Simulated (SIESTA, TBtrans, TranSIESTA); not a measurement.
# Green-function transport: 7 atomic layers of AlP(001), P-terminated, between Al(100) leads (relaxed at zero bias, lead layers held), part 2 of 4

Which level of theory is enough for the transmission of 7 atomic layers of AlP(001), P-terminated, between Al(100) leads (relaxed at zero bias, lead layers held)? The current runs along the third cell vector; the first and last atoms are layers of the leads.

SIESTA 5.4.2, TranSIESTA 5.4.2 and TBtrans 5.4.2; PBE, numerical atomic orbitals (DZP), PseudoDojo norm-conserving files converted to PSML; other levels are named step by step (the session's first sound run).

So far. Step 2 (Relaxation with the leads held): The path lists 10 of the run's 11 geometries; the energy of the last one is missing from the table. From the first geometry to the last the energy changes by -1.69 eV. Step 3 (Bulk run of the lead): SIESTA lists orbital radii in bohr. The longest on the lead's atoms, 7.97 bohr, is 4.22 Å, so two such orbitals overlap up to 8.43 Å; the nearest atoms of layers two apart are 10.30 Å apart.

## (4) Self-consistent junction, 0 V

This step: PBE, numerical atomic orbitals (DZP), PseudoDojo norm-conserving files converted to PSML; open system by non-equilibrium Green functions (TranSIESTA 5.4.2).

System of this step: 7 atomic layers of AlP(001), P-terminated, between Al(100) leads as built, then relaxed. The cell holds 33 atoms: 29 Al and 4 P. Cell: a = 4.040 Å, b = 4.040 Å, c = 34.671 Å, α = 90.0°, β = 90.0°, γ = 90.0°. Regions: left electrode layer, 8 atoms (8 Al); scattering region, 17 atoms (13 Al and 4 P); right electrode layer, 8 atoms (8 Al). The structure's axis is c.

Now the junction itself. A periodic cycle gives a start, then the density is found from Green functions with open boundaries, summed on a complex contour that starts below the deepest valence shell.

Input file DEV.fdf:

```
SystemLabel DEV
NumberOfAtoms 33
NumberOfSpecies 2
%block ChemicalSpeciesLabel
  1 13 Al
  2 15 P
%endblock ChemicalSpeciesLabel
LatticeConstant 1.0 Ang
%block LatticeVectors
  4.040000 0.000000 0.000000
  0.000000 4.040000 0.000000
  0.000000 0.000000 34.671035
%endblock LatticeVectors
AtomicCoordinatesFormat Ang
%block AtomicCoordinatesAndAtomicSpecies
  0.000000 0.000000 1.010000 1
  2.020000 2.020000 1.010000 1
  2.020000 0.000000 3.030000 1
  0.000000 2.020000 3.030000 1
  0.000000 0.000000 5.050000 1
  2.020000 2.020000 5.050000 1
  2.020000 0.000000 7.070000 1
  0.000000 2.020000 7.070000 1
  -0.000000 0.000000 8.904212 1
  2.020000 2.020000 9.023404 1
  2.020000 0.000000 10.791429 1
  0.000000 2.020000 10.919798 1
  -0.000000 -0.000000 12.450512 2
  2.020000 -0.000000 13.778371 1
  2.020000 2.020000 15.048210 2
  0.000000 2.020000 16.326352 1
  0.000000 0.000000 17.607009 2
  2.020000 0.000000 18.882782 1
  2.020000 2.020000 20.221325 2
  2.020000 0.000000 21.886846 1
  -0.000000 2.020000 21.753527 1
  0.000000 0.000000 23.672955 1
  2.020000 2.020000 23.805596 1
  2.020000 -0.000000 25.671934 1
  0.000000 2.020000 25.685631 1
  0.000000 0.000000 27.601035 1
  2.020000 2.020000 27.601035 1
  2.020000 0.000000 29.621035 1
  0.000000 2.020000 29.621035 1
  0.000000 0.000000 31.641035 1
  2.020000 2.020000 31.641035 1
  2.020000 0.000000 33.661035 1
  0.000000 2.020000 33.661035 1
%endblock AtomicCoordinatesAndAtomicSpecies
XC.Functional GGA
XC.Authors PBE
PAO.BasisSize DZP
PAO.EnergyShift 0.01 Ry
PAO.SplitNorm 0.15
Mesh.Cutoff 250 Ry
ElectronicTemperature 300 K
Spin non-polarized
MaxSCFIterations 200
SCF.MustConverge true
SCF.DM.Tolerance 0.002
SCF.H.Tolerance 0.03 eV
TS.SCF.DM.Tolerance 0.0001
TS.SCF.H.Tolerance 2.205e-04 Ry
SCF.Mixer.Method Pulay
SCF.Mixer.Weight 0.05
SCF.Mixer.History 10
WriteMullikenPop 1
%block kgrid.MonkhorstPack
  6 0 0 0.0
  0 6 0 0.0
  0 0 2 0.0
%endblock kgrid.MonkhorstPack
%block TS.Elecs
  Left
  Right
%endblock TS.Elecs
%block TS.Elec.Left
  HS ELEC.TSHS
  DM-init bulk
  chemical-potential Left
  semi-inf-direction -A3
  electrode-position 1
  bulk true
  Eta 0.0001 eV
  Out-of-core true
  tbt.Out-of-core false
%endblock TS.Elec.Left
%block TS.Elec.Right
  HS ELEC.TSHS
  DM-init bulk
  chemical-potential Right
  semi-inf-direction +A3
  electrode-position end -1
  bulk true
  Eta 0.0001 eV
  Out-of-core true
  tbt.Out-of-core false
%endblock TS.Elec.Right
%block TS.ChemPots
  Left
  Right
%endblock TS.ChemPots
%block TS.ChemPot.Left
  mu V/2
  contour.eq
    begin
      C-Left
      T-Left
    end
%endblock TS.ChemPot.Left
%block TS.Contour.C-Left
  part circle
  from -30.0 eV + V/2 to -10 kT + V/2
  points 25
  method g-legendre
%endblock TS.Contour.C-Left
%block TS.Contour.T-Left
  part tail
  from prev to inf
  points 10
  method g-fermi
%endblock TS.Contour.T-Left
%block TS.ChemPot.Right
  mu -V/2
  contour.eq
    begin
      C-Right
      T-Right
    end
%endblock TS.ChemPot.Right
%block TS.Contour.C-Right
  part circle
  from -30.0 eV - V/2 to -10 kT - V/2
  points 25
  method g-legendre
%endblock TS.Contour.C-Right
%block TS.Contour.T-Right
  part tail
  from prev to inf
  points 10
  method g-fermi
%endblock TS.Contour.T-Right
TS.Elecs.Neglect.Principal true
TS.Contours.Eq.Pole 2.5 eV
%block TS.Contours.nEq
  neq
%endblock TS.Contours.nEq
%block TS.Contour.nEq.neq
  part line
  from -|V|/2 - 5 kT to |V|/2 + 5 kT
  delta 0.02 eV
  method mid-rule
%endblock TS.Contour.nEq.neq
Diag.ParallelOverK true
SaveElectrostaticPotential true
DM.UseSaveDM true
SolutionMethod transiesta
TS.Voltage 0 eV
TS.SCF.dQ.Converge false
TS.Contours.nEq.Eta 0.005 eV
```

The run is started by

```
> OMP_NUM_THREADS=1 mpirun -n 4 siesta DEV.fdf > dzp.scf0.out
```

Output:

```text
[set-up: chosen lines alone; mixer, timer, moment and ruler lines and repeats of a warning are left out throughout]
                           *  WELCOME TO SIESTA  *
reinit: Reading from file DEV.fdf
reinit: System Label: DEV
# WARNING: This information might be incomplete!
siesta: System type = bulk
initatomlists: Number of atoms, orbitals, and projectors:     33   429   594
redata: Spin configuration                          = none
redata: Mesh Cutoff                                 =   250.0000 Ry
redata: Max. number of SCF Iter                     =      200
Total number of electrons:   107.000000
siesta: k-grid: Number of k-points = 46
Electrode: Left has very few k-points in the semi-infinite direction, at least 20 is recommended.
ts: Voltage                                         =    0.0000 Volts
ts: Electronic temperature                          =  300.000000 K
ts: Solution method                                 =    BTD
ts:           >> Electrodes <<
ts: >> Left
ts:   Semi-infinite direction for electrode         = negative wrt. E3
ts:   Chemical shift                                =    0.000000 eV
ts:   Electronic temperature                        =  300.000000 K
ts:   Bulk H, S in electrode region                 =    T
ts: >> Right
ts:   Semi-infinite direction for electrode         = positive wrt. E3
ts:   Chemical shift                                =    0.000000 eV
ts:   Electronic temperature                        =  300.000000 K
ts:   Bulk H, S in electrode region                 =    T
ts:            >> Residual contour <<
ts:    Number of poles                              =   16
ts:          >> Equilibrium contour <<
 Left principal cell is perfect!
 Right principal cell is perfect!
Attempting to read DM, EDM from TSDE file... Failed...
Attempting to read DM from file... Failed...
transiesta: Initialization run using siesta
InitMesh: MESH = 40 x 40 x 360 = 576000
InitMesh: Mesh cutoff (required, used) =   250.000   270.931 Ry
[...]
iscf     Eharris(eV)        E_KS(eV)     FreeEng(eV)     dDmax    Ef(eV) dHmax(eV)
   scf:    1    -2448.251332    -2564.347855    -2564.375664  1.800761 -4.503891 47.603182
   scf:    2    -1905.887453    -2389.764655    -2389.796360  0.122251 -5.440702163.808146
   scf:    3    -2588.671461    -2581.359882    -2581.384105  0.087356 -4.622285  2.872971
   scf:    4    -2581.121854    -2581.445046    -2581.469422  0.006108 -4.624771  4.636390
   scf:    5    -2581.567643    -2581.598773    -2581.623228  0.001508 -4.631188  3.348171
   scf:    6    -2581.861405    -2581.749223    -2581.773625  0.006685 -4.671827  1.842520
   scf:    7    -2581.852559    -2581.805367    -2581.829744  0.004092 -4.689033  0.823923
   scf:    8    -2581.947252    -2581.893518    -2581.917988  0.013735 -4.731606  0.958989
   scf:    9    -2581.693986    -2581.850580    -2581.875181  0.006888 -4.741466  3.456700
   scf:   10    -2581.952103    -2581.929953    -2581.954522  0.009284 -4.801366  0.467397
   scf:   11    -2581.917121    -2581.927989    -2581.952569  0.002543 -4.823216  0.728622
   scf:   12    -2581.928387    -2581.928220    -2581.952828  0.001796 -4.836293  0.790673
[... 80 further cycles ...]
ts-scf:   78    -3100.441492    -3100.003004    -3100.003004  0.009125 -4.872172  0.316105
ts-q:         D        E1        C1        E2        C2         dQ
ts-q:    57.229    21.608     1.985    21.608     2.171 -0.771E-02
ts-scf:   79    -3099.919342    -3099.962132    -3099.962132  0.002767 -4.872172  0.217938
ts-q:    57.227    21.608     1.982    21.608     2.170 -0.125E-01
ts-scf:   80    -3099.857052    -3099.910791    -3099.910791  0.001321 -4.872172  0.073621
ts-q:    57.228    21.608     1.981    21.608     2.169 -0.140E-01
ts-scf:   81    -3099.876487    -3099.893962    -3099.893962  0.000488 -4.872172  0.055461
ts-q:    57.228    21.608     1.978    21.608     2.169 -0.184E-01
ts-scf:   82    -3099.801917    -3099.849069    -3099.849069  0.001135 -4.872172  0.085949
ts-q:    57.229    21.608     1.979    21.608     2.170 -0.149E-01
ts-scf:   83    -3099.927297    -3099.887501    -3099.887501  0.001041 -4.872172  0.010471
ts-q:    57.229    21.608     1.978    21.608     2.169 -0.156E-01
ts-scf:   84    -3099.874292    -3099.881037    -3099.881037  0.000305 -4.872172  0.007038
ts-q:    57.229    21.608     1.978    21.608     2.169 -0.154E-01
ts-scf:   85    -3099.885397    -3099.883179    -3099.883179  0.000507 -4.872172  0.006930
ts-q:    57.229    21.608     1.978    21.608     2.170 -0.154E-01
ts-scf:   86    -3099.881974    -3099.882577    -3099.882577  0.000803 -4.872172  0.006691
ts-q:    57.231    21.608     1.977    21.608     2.169 -0.156E-01
ts-scf:   87    -3099.878559    -3099.880602    -3099.880602  0.000704 -4.872172  0.005373
ts-q:    57.231    21.608     1.977    21.608     2.169 -0.155E-01
ts-scf:   88    -3099.882315    -3099.881437    -3099.881437  0.000101 -4.872172  0.001389
ts-q:    57.231    21.608     1.977    21.608     2.169 -0.154E-01
ts-scf:   89    -3099.882400    -3099.881905    -3099.881905  0.000087 -4.872172  0.001288
SCF Convergence by DM+H criterion
max |DM_out - DM_in|         :     0.0000872106
max |H_out - H_in|      (eV) :     0.0012879635
     Q(TS) - Q(dev)          :    -0.0153938772
SCF cycle converged after 89 iterations
[...]
siesta: E_KS(eV) =            -2584.4677
[...]
Max    0.855527    constrained
[...]
Max    0.855527    constrained
[...]
transiesta: Charge distribution, target =    107.00000
Total charge                  [Q]  :    106.98461
Device                        [D]  :     57.23088
Left                          [E1] :    21.60762
Left                 / device [C1] :     1.97694
Right                         [E2] :    21.60762
Right                / device [C2] :     2.16916
Other                         [O]  :      2.39238
Excess charge                [dQ]  : -1.53939E-02
[...]
siesta: Final energy (eV):
siesta:  Band Struct. =   -1052.218479
siesta:       Kinetic =     948.799877
siesta:       Hartree =     105.326068
siesta:         Edftu =       0.000000
siesta:       Eso     =       0.000000
siesta:    Ext. field =       0.000000
siesta:         Exch. =    -932.932443
siesta:         Corr. =    -148.455125
siesta:     Bulk bias =       0.000000
siesta:   Exch.-corr. =   -1081.387568
siesta:  Ion-electron =   -1108.856696
siesta:       Ion-ion =   -1448.349416
siesta:       Ekinion =       0.000000
siesta: D3 dispersion =       0.000000
siesta:         Total =   -2584.467735
ts:         E-dN  =       0.000000
ts:     Band Stru =    -628.813702
ts:       Kinetic =     593.818832
ts:      Ion-elec =   -1269.289822
ts:         Total =   -3099.881905
siesta:         Fermi =      -4.872172
[...]
WARNING: BASIS_ENTHALPY and BASIS_HARRIS_ENTHALPY files are deprecated. They will be removed in future releases.
[...]
Job completed
Job completed
```

Elapsed: 12 min, on 4 MPI ranks of Arm Neoverse V2, shared host; peak memory 1.7 GiB.

This step gave:

| Quantity | Value |
| --- | --- |
| orbitals | 429 |
| excess charge of the open region | -0.0154 e |

The open region is not held to a fixed charge; it ends 0.015 electron under neutrality, which is small.

## (5) T(E) at 0 V

This step: PBE, numerical atomic orbitals (DZP), PseudoDojo norm-conserving files converted to PSML; open system by non-equilibrium Green functions (TBtrans 5.4.2).

With the Hamiltonian fixed, the transmission follows on an energy grid along the real axis; no further self-consistency is needed.

Input file TBT.fdf:

```
TS.Voltage 0 eV
%block TBT.k
  12 0 0 0.0
  0 12 0 0.0
  0 0 1 0.0
%endblock TBT.k
%block TBT.Contour.line
  from -0.62 eV to 0.62 eV
  delta 0.04 eV
  method mid-rule
%endblock TBT.Contour.line
TBT.T.Bulk true
TBT.DOS.Gf true
TBT.T.Eig 0
TBT.Elecs.Eta 0.0001 eV
%include DEV.fdf
```

The run is started by

```
> OMP_NUM_THREADS=1 mpirun -n 4 tbtrans TBT.fdf > dzp.tbt0.out
```

Output:

```text
[set-up: chosen lines alone; mixer, timer, moment and ruler lines and repeats of a warning are left out throughout]
                           *  WELCOME TO TBtrans  *
reinit: Reading from file TBT.fdf
reinit: System Label: DEV
tbt: Number of transport k-points = 74
tbt: Electronic temperature (reference)             =  300.0000 K
tbt: No applied bias
tbt:           >> Electrodes <<
tbt: >> Left
tbt:   Chemical shift                               =    0.000000 eV
tbt:   Electronic temperature                       =  300.000000 K
tbt:   Electrode self-energy imaginary Eta          =  0.1000E-03 eV
tbt: >> Right
tbt:   Chemical shift                               =    0.000000 eV
tbt:   Electronic temperature                       =  300.000000 K
tbt:   Electrode self-energy imaginary Eta          =  0.1000E-03 eV
ts:              >> TBtrans contour <<
 Left principal cell is perfect!
 Right principal cell is perfect!
Region (17): [A]-device
  [ 9 -- 25 ]
  [ 1 -- 8 ]
  [ 9 -- 14 ]
  [ 26 -- 33 ]
  [ 19 -- 25 ]
Region (3): [TRI] device region
tbt: [memory] sum of electrode and sparse: 23.436 MB
tbt: Estimated file size of DEV.TBT.nc: 3.788 MB
[...]
Currents (ensure entire Fermi function window):
Left -> Right, V [V] / I [A]:  0.00000     V /  0.00000     A
Left -> Right, V [V] / P [W]:  0.00000     V /  0.00000     W
```

Run time: 71 s. Hardware: 4 MPI ranks; peak memory 0.26 GiB.

This step gave:

| Property | Result |
| --- | --- |
| transmission at the Fermi level | 0.07090 |
| open channels of the lead | 3.173 |
| conductance | 0.07219 G₀ |
| conductance per area | 3.43e13 S/m² |

One spin. Transmission against energy, zero at the Fermi level:

energy (eV), transmission and a bar from the least value:
```
   -0.600      0.043 
   -0.560      0.042 
   -0.520      0.042 
   -0.480      0.043 
   -0.440      0.044 
   -0.400      0.046 #
   -0.360      0.048 #
   -0.320      0.053 #
   -0.280      0.054 ##
   -0.240      0.062 ###
   -0.200      0.089 ######
   -0.160      0.077 #####
   -0.120      0.070 ####
   -0.080      0.073 ####
   -0.040      0.071 ####
    0.000      0.071 ####
    0.040      0.074 ####
    0.080      0.076 ####
    0.120      0.078 #####
    0.160      0.089 ######
    0.200      0.097 #######
    0.240      0.101 ########
    0.280      0.123 ###########
    0.320      0.138 #############
    0.360      0.160 ###############
    0.400      0.164 ################
    0.440      0.177 ##################
    0.480      0.211 ######################
    0.520      0.246 ###########################
    0.560      0.254 ############################
    0.600      0.272 ##############################
```

At the mean Fermi level; k in fractions of b1, b2. Transmission by k, the first 40 of 74 rows:

```tsv
k1	k2	weight	t
-0.4167	0	0.01389	0.01038
-0.3333	0	0.01389	0.06992
-0.25	0	0.01389	0.06533
-0.1667	0	0.01389	0.08598
-0.08333	0	0.01389	0.2217
0	0	0.006944	0.3074
0.5	0	0.006944	1.60e-4
-0.4167	0.08333	0.01389	0.0234
-0.3333	0.08333	0.01389	0.05858
-0.25	0.08333	0.01389	0.004738
-0.1667	0.08333	0.01389	0.01164
-0.08333	0.08333	0.01389	0.111
0	0.08333	0.01389	0.2202
0.08333	0.08333	0.01389	0.111
0.1667	0.08333	0.01389	0.01164
0.25	0.08333	0.01389	0.004738
0.3333	0.08333	0.01389	0.05858
0.4167	0.08333	0.01389	0.0234
0.5	0.08333	0.01389	0.02348
-0.4167	0.1667	0.01389	0.04021
-0.3333	0.1667	0.01389	0.02703
-0.25	0.1667	0.01389	0.04153
-0.1667	0.1667	0.01389	0.02006
-0.08333	0.1667	0.01389	0.01149
0	0.1667	0.01389	0.0955
0.08333	0.1667	0.01389	0.01149
0.1667	0.1667	0.01389	0.02006
0.25	0.1667	0.01389	0.04153
0.3333	0.1667	0.01389	0.02703
0.4167	0.1667	0.01389	0.04021
0.5	0.1667	0.01389	0.02619
-0.4167	0.25	0.01389	0.05917
-0.3333	0.25	0.01389	0.08235
-0.25	0.25	0.01389	0.04808
-0.1667	0.25	0.01389	0.04644
-0.08333	0.25	0.01389	0.004429
0	0.25	0.01389	0.07708
0.08333	0.25	0.01389	0.004429
0.1667	0.25	0.01389	0.04644
0.25	0.25	0.01389	0.04808
```

Mulliken DOS an atom, one spin over height of the atomic layer and energy from the Fermi level.

Values in states/eV, 22 rows by 12 columns, each cell a mean:
```
0.171 0.231 0.183 0.177 0.076 0.100 0.077 0.177 0.184 0.229 0.188 0.172
0.190 0.253 0.197 0.187 0.079 0.104 0.080 0.192 0.203 0.258 0.210 0.189
0.190 0.260 0.196 0.182 0.079 0.096 0.074 0.177 0.196 0.263 0.214 0.192
0.169 0.224 0.174 0.151 0.061 0.077 0.064 0.158 0.178 0.226 0.183 0.164
0.191 0.247 0.199 0.171 0.071 0.078 0.062 0.153 0.178 0.222 0.186 0.170
0.190 0.245 0.198 0.158 0.059 0.075 0.070 0.192 0.256 0.287 0.257 0.221
0.179 0.224 0.178 0.145 0.057 0.064 0.061 0.175 0.244 0.264 0.246 0.214
0.206 0.234 0.210 0.159 0.059 0.057 0.059 0.134 0.168 0.210 0.194 0.186
0.172 0.192 0.138 0.102 0.042 0.047 0.048 0.132 0.177 0.205 0.205 0.210
0.178 0.192 0.131 0.094 0.037 0.040 0.038 0.096 0.134 0.184 0.179 0.174
0.173 0.184 0.123 0.088 0.035 0.037 0.035 0.091 0.127 0.184 0.186 0.180
0.171 0.186 0.127 0.092 0.035 0.035 0.035 0.103 0.140 0.191 0.192 0.187
0.170 0.205 0.157 0.119 0.036 0.035 0.036 0.118 0.159 0.205 0.197 0.191
0.160 0.196 0.151 0.110 0.035 0.033 0.035 0.122 0.164 0.209 0.197 0.186
0.168 0.218 0.185 0.138 0.039 0.036 0.038 0.126 0.171 0.213 0.197 0.178
0.152 0.191 0.147 0.102 0.034 0.032 0.034 0.097 0.141 0.189 0.175 0.160
0.146 0.177 0.131 0.088 0.032 0.029 0.032 0.088 0.130 0.178 0.164 0.149
0.149 0.173 0.127 0.086 0.032 0.028 0.032 0.085 0.127 0.171 0.163 0.148
0.152 0.174 0.125 0.084 0.032 0.027 0.032 0.084 0.126 0.170 0.169 0.152
0.152 0.171 0.121 0.079 0.031 0.026 0.030 0.078 0.120 0.170 0.169 0.147
0.154 0.169 0.120 0.076 0.030 0.025 0.030 0.074 0.117 0.167 0.166 0.142
0.165 0.177 0.123 0.077 0.031 0.025 0.030 0.073 0.117 0.168 0.171 0.146
```
Columns: height of the atomic layer (Å) from 8.96 to 25.7 (not evenly spaced); rows upwards: energy from the Fermi level (eV) from -0.6 to 0.6.

One spin. The open channels of the lead by energy, zero at the Fermi level:

```tsv
energy (eV)	open channels of the lead
-0.600	3.06
-0.560	3.01
-0.480	3.01
-0.440	3.01
-0.360	3.12
-0.320	3.14
-0.240	3.20
-0.200	3.26
-0.160	3.26
-0.080	3.31
-0.040	3.31
0.000	3.17
0.040	3.23
0.080	3.23
0.160	3.13
0.200	3.13
0.240	3.13
0.320	3.35
0.360	3.35
0.440	3.30
0.480	3.33
0.560	3.55
0.600	3.66
```

One spin; device region. The density of states, device by energy, zero at the Fermi level; read off at these points:

energy (eV), density of states, device (states/eV) and a bar from the least value:
```
   -0.600       2.16 #
   -0.560       2.06 
   -0.520       2.07 
   -0.480       2.11 #
   -0.440       2.10 
   -0.400       2.20 ##
   -0.360       2.10 
   -0.320       2.15 #
   -0.280       2.18 ##
   -0.240       2.41 #####
   -0.200       2.74 ##########
   -0.160       2.59 ########
   -0.120       2.50 ######
   -0.080       2.64 ########
   -0.040       2.46 ######
    0.000       2.35 ####
    0.040       2.35 ####
    0.080       2.39 #####
    0.120       2.37 ####
    0.160       2.92 ############
    0.200       2.95 #############
    0.240       2.56 #######
    0.280       4.14 ##############################
    0.320       3.06 ##############
    0.360       3.02 ##############
    0.400       2.74 ##########
    0.440       2.85 ###########
    0.480       3.29 ##################
    0.520       3.47 ####################
    0.560       2.93 ############
    0.600       2.97 #############
```

The conductance is 0.0722 G0. By hand: With G0 = 2e²/h = 77.48 µS, G = 0.0722 × 77.48 µS = 5.59 µS, a resistance of 179 kΩ a cell. Per area that is a resistance of 0.0292 Ω µm².

[end of part 2 of 4]

[Logs are printed without paths, hosts, clocks, repeated set-up lines and the standing remarks that a program may print on its own settings, such as how far it seeks lower states.]

[Hosts, paths, dates, database ids (printed as entryN), source tags and the programs' standing remarks are cut or masked in the printed files.]

[The hand estimate by Mott's formula is printed only where it lies within 25 % of the full integral.]
